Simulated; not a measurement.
# YN (model cell, started as CsCl type): a soft mode frozen in, part 3 of 3

Wanted: the energy along a soft mode of YN (model cell, started as CsCl type) and the structure at the end.

DFT LDA, scalar-relativistic, plane waves, PAW.

So far. Step 5 (Energy along the mode, all amplitudes (two of the runs …): The lowest of the steps tried is at 0.22 Å, 17.2 meV/atom below the parent; the bottom of the well need not coincide with a step. Step 7 (The new phase in its own primitive cell): The forces vanish by symmetry and the pressure is 0.000 GPa, within the tolerances set. The cell now holds 14.04 Å³/atom.

The structure was built from a prototype and need not be the compound's stable phase.

## 8. Modes of the new phase, k-mesh 12×12×10

A relaxed structure may still be a saddle point, so its zone-centre modes are computed. No field response is asked.

input.yaml reads:

```yaml
crystal:
  lattice:
    - [3.2899744337, 0.0, 0.0]
    - [-1.6449872168, 2.8492014373, 0.0]
    - [0.0, 0.0, 2.9953136973]
  atoms:
    - { symbol: "Y", position: [0.6666666667, 0.3333333333, 0.0] }
    - { symbol: "N", position: [0.3333333333, 0.6666666667, 0.5] }
kpoints:
  mp_grid: { grid: [12, 12, 10] }
hamiltonian:
  xc: lda
scf:
  occupations: { method: methfessel_paxton, width: 0.15 }
output:
  eigenvalues: true
phonons:
  method: dfpt
```

On the command line:

```sh
dft run input.yaml --threads 4 --pin off --max-ram 7168MiB --backend cpu --events-out ev --progress --plain --runs-dir out
```

Numbers of over 12 decimals in the logs are rounded to 6 here.

Output:

```text
zone centre: on kpoints.mp_grid the ground state, and the responses unless they are solved on pairs of k-points, stand on 258 of the mesh's 1440 k-points, reduced under 4 symmetry operations, with k and −k counted as one. Each operation leaves every solved displacement unchanged or reverses it
[...]
Crystal: 2 atoms, lattice volume = 28.077 Å³
Basis set: ecut = 420 eV, 575 PW (Γ), exchange–correlation on 48×48×48 points (8 copies of the dense FFT grid, shifted against one another)
Bands: 12, of which v1, the nominal top of the filled ones, is band 8 counted from 1 (7 counted from 0)
Symmetry: 12 space group operations
k-points: 258 of 1440 (irreducible under 4 space group operations, time reversal used)
[...]
SCF iter   1: F=—  HF=-4122.302641 eV  |F-HF|=—  |Δ(HF+E_count)|=         —  Δρ=1.01e-2  dr2=2.53e-2  ethr=1.77e-3  ⟨swp⟩=5.2  Hψ=15820  notcnv=0
[...]
SCF iter   7: F=-4122.297505 eV  HF=-4122.297505 eV  |F-HF|=1.82e-12  |Δ(HF+E_count)|=  1.82e-11  S|Δr|=    0.00e0  Δρ=1.35e-7  dr2=3.39e-12  ethr=1.00e-12  ⟨swp⟩=5.8  Hψ=12784  notcnv=0
SCF 1 converged in 7 iterations: F = -4122.297505 eV  dr2 = 3.39e-12
[...]
DFPT response loops at Γ: preconditioner auto → Kerker (q_TF=auto, 2.484 Å⁻¹) (partly filled bands, converged f_vac=0.000); β = 1.00, the filter's whole step (`scf.mixing.beta` (0.50) is not read by the response loops under this deck's `scf.mixing.preconditioner`; to damp them name `kerker` or `kerker_dos`, under which they read `scf.mixing.beta`, and type it under 1.00, their step now; both keys bind the ground state too); Broyden in place of MSR1
SCF converged after 7 iterations
[...]
Free energy (F): -4122.297505 eV
[...]
Internal energy: -4122.297594 eV  (E = F + TS)
E sigma→0 (E₀):  -4122.297527 eV
Entropy (-TS):   0.000090 eV (0.045 meV/atom)
Fermi energy:    12.761082 eV
[...]
--- Band table (eV; the first three rows and the last of 258) ---
  k-point 0: bands = [... 4 lower, -0.4266, 11.0160, 11.0160, 12.5838, 12.9282, 16.1309, 18.8410, 18.8410]
  k-point 1: bands = [... 4 lower, -0.2271, 11.0827, 11.0827, 11.7326, 13.7458, 16.4474, 18.1158, 18.1158]
  k-point 2: bands = [... 4 lower, 0.2766, 10.5529, 11.2560, 11.2560, 15.0262, 17.0642, 17.0642, 17.2374]
  k-point 257: bands = [... 4 lower, 0.6135, 8.8390, 9.7803, 11.9461, 15.0782, 18.4226, 20.3601, 21.1260]
--- Phonons (Γ-DFPT): 4 representative perturbations + reference, on 258 of 1440 k-points (Σ response iterations 12) ---
  k mesh reduced under 4 symmetry operations, with k and −k counted as one. Each operation leaves every solved displacement unchanged or reverses it
  ASR residual: 7.358e-5 → 0.000e0 eV/Å²; symmetrization residual: 1.298e-6 eV/Å²
  ASR residual per site (eV/Å²): 7.36e-5 6.11e-5
  Γ frequencies (cm⁻¹): -312.47 0.00 0.00 0.00 289.39 289.39
  non-analytic LO–TO correction: not included (Born effective charges unavailable; polar crystals: no LO–TO splitting at Γ)
```

Elapsed: 9.7 s, on 4 threads of Intel Xeon Platinum 8259CL at 2.50GHz (Skylake/Cascade Lake), shared host; peak memory 0.61 GiB.

This step gave:

```yaml
sum_rule_residual_before_enforcement: 7.36e-5 eV/Å²
point_group: -6m2
highest_optical_mode_at_the_zone_centre_no_lo_to_term: 289.4 cm⁻¹
lowest_optical_zone_centre_mode: -312.5 cm⁻¹
```

Patterns of degenerate modes are one choice out of their space. Modes at Γ, with each element's share of the kinetic energy (negative means imaginary):

| mode | frequency (cm⁻¹) | symmetry | Y % | N % |
| --- | --- | --- | --- | --- |
| 1 | -312.5 | A2'' | 14 | 86 |
| 2 | 0.0 | acoustic | 86 | 14 |
| 3 | 0.0 | acoustic | 86 | 14 |
| 4 | 0.0 | acoustic | 86 | 14 |
| 5 | 289.4 | E' | 14 | 86 |
| 6 | 289.4 | E' | 14 | 86 |

Displacements in mode 1 (-312.5 cm⁻¹), the largest set to 1:
```
Y1   0.00  0.00 -0.16
N2   0.00  0.00  1.00
```

Displacements in mode 5 (289.4 cm⁻¹), the largest set to 1:
```
Y1  -0.16  0.00  0.00
N2   1.00  0.00  0.00
```

Before it was imposed, the acoustic sum rule was missed by 7.4e-5 eV/Å². Small misses are needed for a sound result but don't prove that mesh and cutoff are converged. The lowest optical mode is imaginary, 312.5i cm⁻¹, so the energy falls along it.

## 9. The phases reached

The phases reached along the modes that were followed are set side by side.

Energies are those of the first relaxation, on the mesh of the frozen mode; space group, volume and gap are those of the last relaxation. Phases, by row:

```csv
mode frozen in,space group,energy from parent (meV/atom),volume (Å³/atom),gap on mesh (eV),lowest zone-centre optical mode (cm⁻¹),largest shift (Å)
parent,Pm-3m,0,12.6,0,–,–
"q = (0, -0.5, -0.5), 271i cm⁻¹",P4/nmm,-69.24,13.81,0,-95.5,0.528
"q = (0, 0, 0), 214i cm⁻¹",P4mm,-21.49,13.01,0,-55.6,0.17
"q = (0, 0, 0), 214i cm⁻¹",Fm-3m,-889.8,14,0,179.3,0
"q = (0, 0, 0), 214i cm⁻¹",P-6m2,-417.5,14.04,0.111,-312.5,0.475
```

## 10. Outcome

* unstable mode of the parent: q = (0, 0, 0), 214i cm⁻¹
* depth at the lowest point sampled: 17.2 meV/atom
* largest atomic shift at that point: 0.22 Å
* space group reached (within 0.01 Å): P-6m2
* energy gained over the parent (first relaxation, on the mesh of the frozen mode): 417 meV/atom
* volume per atom, phase reached: 14.0 Å³
* gap on the k-mesh, phase reached: 0.111 eV
* lowest optical zone-centre mode, phase reached: -312 cm⁻¹
* highest optical mode at the zone centre (no LO-TO term), phase reached: 289 cm⁻¹

What this shows: Along this mode the structure falls into P-6m2, 417 meV/atom below the parent. At the parent's cell the well is 17.22 meV/atom deep on the steps tried, with its lowest point at a shift of 0.22 Å. Relaxing atoms and cell changes the gain by +400.25 meV/atom against the lowest step (energies at zero smearing). Most of the total comes from this relaxation. The new phase still has an imaginary mode at the zone centre of its cell, so it is a saddle point on the way to a lower structure. Of the 4 patterns followed to their end from this parent, this one ends 472 meV/atom above the lowest, Fm-3m. Each path keeps the symmetry of its pattern, so a lower phase may lie along a pattern not tried. With no gap, or one that is small against the smearing, the frequencies hang on the k mesh and the smearing, most of all near Kohn anomalies. The starting cell was built on a prototype and not taken from a measurement, so the phase need not exist.

[Logs are printed without paths, hosts, clocks, repeated set-up lines and the standing remarks that a program may print on its own settings, such as how far it seeks lower states.]

[Hosts, paths, dates, database ids (printed as entryN), source tags and the programs' standing remarks are cut or masked in the printed files.]
